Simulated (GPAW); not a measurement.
## A GW run on Sr2CaS3 (ordered alloy, started on the rocksalt lattice) (P-3m1) in GPAW, with inputs changed

What do changed inputs do to GW on Sr2CaS3 (ordered alloy, started on the rocksalt lattice) (P-3m1)?

Main program and level: GPAW 26.7.0; PBE and many-body steps on it, plane waves.

The structure was built from a prototype and need not be the compound's stable phase.

### 1. The structure

Symmetry: P-3m1, No. 164, trigonal system. Conventional cell: a = 4.211 Å, b = 4.211 Å, c = 10.314 Å, α = 90.00°, β = 90.00°, γ = 120.00°. Nearest to Sr lie 6 S at 3.01 Å. S has 6 Sr at 3.01 Å nearest. Nearest to S lie 3 Ca at 2.91 Å and 3 Sr at 3.01 Å. Nearest to Ca lie 6 S at 2.91 Å. Farther neighbours and most contacts between anions are not listed.

Coordinates:

```cif
data_structure
_symmetry_space_group_name_H-M 'P-3m1'
_symmetry_Int_Tables_number 164
_cell_length_a 4.2114
_cell_length_b 4.2114
_cell_length_c 10.3137
_cell_angle_alpha 90.000
_cell_angle_beta 90.000
_cell_angle_gamma 120.000
_cell_volume 158.42
loop_
_atom_site_label
_atom_site_type_symbol
_atom_site_symmetry_multiplicity
_atom_site_Wyckoff_symbol
_atom_site_fract_x
_atom_site_fract_y
_atom_site_fract_z
_atom_site_occupancy
Sr1 Sr 2 d 0.66667 0.33333 0.67230 1
S1 S 1 b 0.00000 0.00000 0.50000 1
S2 S 2 d 0.66667 0.33333 0.15519 1
Ca1 Ca 1 a 0.00000 0.00000 0.00000 1
```

The structure was relaxed with PBE. The structure type comes from a generator and need not be one that this composition takes. The runs that relaxed it are not among those shown.

### 2. Base

This step: GPAW 26.7.0; G0W0 on PBE, plane waves, PAW.

Now the one-shot GW correction: screening in the RPA, then the self-energy of the levels asked for.

The input, run.py:

```python
import json
import numpy as np
from gpaw.mpi import world
from gpaw.response.g0w0 import G0W0

gw = G0W0('full.gpw',
    filename='gw',
    kpts=[0, 2, 3],
    bands=(22, 26),
    ecut=30,
    nbands=59,
    integrate_gamma='WS',
    ppa=True)
gw.calculate()
res = {mode: {k: v for k, v in r.items() if k != 'sigma_eskwn'}
       for mode, r in gw.all_results.items()}

if world.rank == 0:
    with open('result.json', 'w') as f:
        json.dump(res, f, default=lambda x: x.tolist())
```

Started as:

```bash
$ mpirun -n 4 gpaw python run.py
```

Numbers of over 12 decimals in the logs are rounded to 6 here.

The program printed:

```text
Using integrator: PointIntegrator
FrequencyGridDescriptor(from 0.000+0.000j to 0.000+27.211j eV, 2 points)
Nonperiodic BCs:  [False False False]
Using integrator: PointIntegrator
FrequencyGridDescriptor(from 0.000+0.000j to 0.000+27.211j eV, 2 points)
Nonperiodic BCs:  [False False False]
  ___  _ _ _
 |   || | | |
 | | || | | |
 |__ ||_____|
 |___|

BZ k-points: Symmetries present (total): 12

  [... matrices ...]
18 k-points: 3 x 3 x 2 Monkhorst-Pack grid + [0.000000,0.000000,1/4]
6 k-points in the irreducible part of the Brillouin zone
       k-points in crystal coordinates                weights
   0:     0.00000000    0.00000000    0.00000000          1/18
   1:     0.00000000    0.00000000    0.50000000          1/18
   2:     0.33333333    0.00000000    0.00000000          6/18
   3:     0.33333333    0.00000000    0.50000000          6/18
   4:     0.33333333    0.33333333    0.00000000          2/18
   5:     0.33333333    0.33333333    0.50000000          2/18

Distributing spins, k-points and bands (1 x 3 x 4) over 4 processes
Number of blocks: 1

Quasi particle states:
k-points (IBZ indices): [0, 2, 3]
Band range: (22, 26)
  [... matrices ...]
Computational parameters:
Plane wave cut-off: 30 eV
Number of bands: 59
Coulomb cutoff: None
Broadening: 0.1 eV

fxc modes: GW
Kernel: RPA
Using Godby-Needs plasmon-pole approximation:
  Fitting energy: i*E0, E0 = 1.000 Hartree
Summing all q:

Calculating screened Coulomb potential
No Coulomb truncation
FrequencyGridDescriptor(from 0.000+0.000j to 0.000+27.211j eV, 2 points)
Removing empty qpoint cache files...

Calculating chi0 body with:
    Ground state adapter containing:
    Number of spins: 1
    Number of kpoints: 18
    Number of irreducible kpoints: 6
    Number of completely occupied states: 24
    Number of partially occupied states: 24
    Occupied states memory: 8.720947265625 M / cpu

    Linear response parametrization:
    q_c: [0.0, 0.0, 0.0]
    Number of frequency points: 2
    Planewave cutoff: 30.0
    Number of bands: 59
    Number of planewaves: 51
    Broadening (eta): 1e-06
    comm.size: 4
    kncomm.size: 4
    blockcomm.size: 1

    Memory estimate of potentially large arrays:
        chi0_wGG: 0.079376 M / cpu
Integrating chi0 body.

Symmetries of q_c:
    Direct symmetries (Uq -> q): 12
    Indirect symmetries (TUq -> q): 0
In total 12 allowed symmetries.

  [... matrices ...]
6 groups of equivalent kpoints. 66.666667% reduction.

Integral kind: response function
Integrating chi0 head and wings.

Symmetries of q_c:
    Direct symmetries (Uq -> q): 12
    Indirect symmetries (TUq -> q): 0
In total 12 allowed symmetries.

  [... matrices ...]
6 groups of equivalent kpoints. 66.666667% reduction.

Integral kind: response function wings

Calculating chi0 body with:
    Ground state adapter containing:
    Number of spins: 1
    Number of kpoints: 18
    Number of irreducible kpoints: 6
    Number of completely occupied states: 24
    Number of partially occupied states: 24
    Occupied states memory: 8.720947265625 M / cpu

[... the further q-points ...]

Results:
f:      Occupation numbers
eps:     KS-eigenvalues [eV]
vxc:     KS vxc [eV]
exx:     Exact exchange [eV]
sigma:   Self-energies [eV]
dsigma:  Self-energy derivatives
Z:       Renormalization factors
qp:      QP-energies [eV]

k-point 0 (0): (0.000, 0.000, 0.000)                GW
band       f     eps     vxc     exx   sigma  dsigma       Z      qp
                                                                   GW
  22   1.000   3.915 -14.884 -17.918   2.966  -0.239   0.807   3.860
  23   1.000   3.937 -14.902 -17.839   2.877  -0.240   0.806   3.889
  24   0.000   7.572 -10.464  -6.245  -2.847  -0.184   0.845   8.731
  25   0.000   8.250 -11.761  -6.181  -3.103  -0.196   0.836  10.322

k-point 1 (2): (0.333, 0.000, 0.000)                GW
band       f     eps     vxc     exx   sigma  dsigma       Z      qp
                                                                   GW
  22   1.000   3.245 -14.217 -17.412   2.981  -0.244   0.804   3.073
  23   1.000   3.338 -14.340 -17.565   2.990  -0.245   0.803   3.150
[...]
k-point 2 (3): (0.333, 0.000, 0.500)                GW
band       f     eps     vxc     exx   sigma  dsigma       Z      qp
                                                                   GW
[...]
23   1.000   3.443 -14.420 -17.619   2.979  -0.244   0.804   3.266
  24   0.000   6.954  -9.999  -5.391  -2.801  -0.189   0.841   8.475
  25   0.000   7.907 -10.823  -5.924  -2.876  -0.194   0.838   9.601
```

Elapsed: 18 s, on 4 MPI ranks of Arm Neoverse V2, shared host; peak memory 1.4 GiB.

This step gave:

- G0W0 gap on the points computed: 4.469 eV
- least direct G0W0 gap on the computed points: 4.842 eV
- Z at the valence top: 0.8062
- Z at the conduction bottom: 0.8411
- starting gap on the mesh: 2.928 eV
- k of the valence top: 0, 0, 0
- k of the conduction bottom: 0.3333, 0, 0

The gap on the mesh goes from 2.93 eV to 4.47 eV, a correction of +1.54 eV.

### 3. Correction for sheets without truncation

Changes to run.py since step 2:

```diff
@@ -9,6 +9,7 @@
     bands=(22, 26),
-    ecut=30,
-    nbands=59,
-    integrate_gamma='WS',
-    ppa=True)
+    ecut=40,
+    nbands=91,
+    integrate_gamma='sphere',
+    ppa=True,
+    q0_correction=True)
 gw.calculate()
```

Started as:

```bash
$ mpirun -n 4 gpaw python run.py
```

The program printed:

```text
Using integrator: PointIntegrator
FrequencyGridDescriptor(from 0.000+0.000j to 0.000+27.211j eV, 2 points)
Nonperiodic BCs:  [False False False]
Using integrator: PointIntegrator
FrequencyGridDescriptor(from 0.000+0.000j to 0.000+27.211j eV, 2 points)
Nonperiodic BCs:  [False False False]

--- the script ended with ---
AssertionError
```

Elapsed: 12 s, on 4 MPI ranks; peak memory 0.6 GiB.

The run stopped with an error after 12 s.

The fault put into this input: correction for sheets without truncation.

### 4. The runs together

Times are wall times on 4 MPI ranks of Arm Neoverse V2, shared host, good to a factor of about two.

| run | mesh | bands | screening cutoff (eV) | DFT gap (eV) | gap on the mesh (eV) | direct (eV) | time |
| --- | --- | --- | --- | --- | --- | --- | --- |
| base | 3×3×2 | 59 | 30 | 2.928 | 4.469 | 4.842 | 18 s |

### 5. Outcome

- base: 4.469 eV
- known limits: not at the basis limit; no spin-orbit coupling; coarse k mesh

In words: Bands and cutoff are finite, so the gap is not at the basis limit. The miss can reach some tenths of an eV and take either sign; the mesh is an error of its own. These stock PAW sets were not made for GW. In the G0W0 run levels were corrected at 3 k points alone, so a gap called «on the mesh» is the least over those, and an edge elsewhere would be missed. A denser mesh or path gives a starting gap of 2.48 eV: the GW mesh misses a band edge, so its gaps are not the fundamental one. The 3×3×2 mesh is coarse for this cell, which bears on the long-range parts of exchange and screening. Mesh or cutoff lie under what a gap needs, so these runs test behaviour and cost; their gaps are not to be quoted. The many-body steps are scalar-relativistic: spin-orbit coupling is not in them.

[Paths, hosts, dates, memory and timing lines, banners, echoed tables and standing remarks are left out of the program output.]

[Logs are printed without paths, hosts, clocks, repeated set-up lines and the standing remarks that a program may print on its own settings, such as how far it seeks lower states.]

[Runs of the session that timed out or met a known fault of the program may be left out.]

[Hosts, paths, dates, database ids (printed as entryN), source tags and the programs' standing remarks are cut or masked in the printed files.]
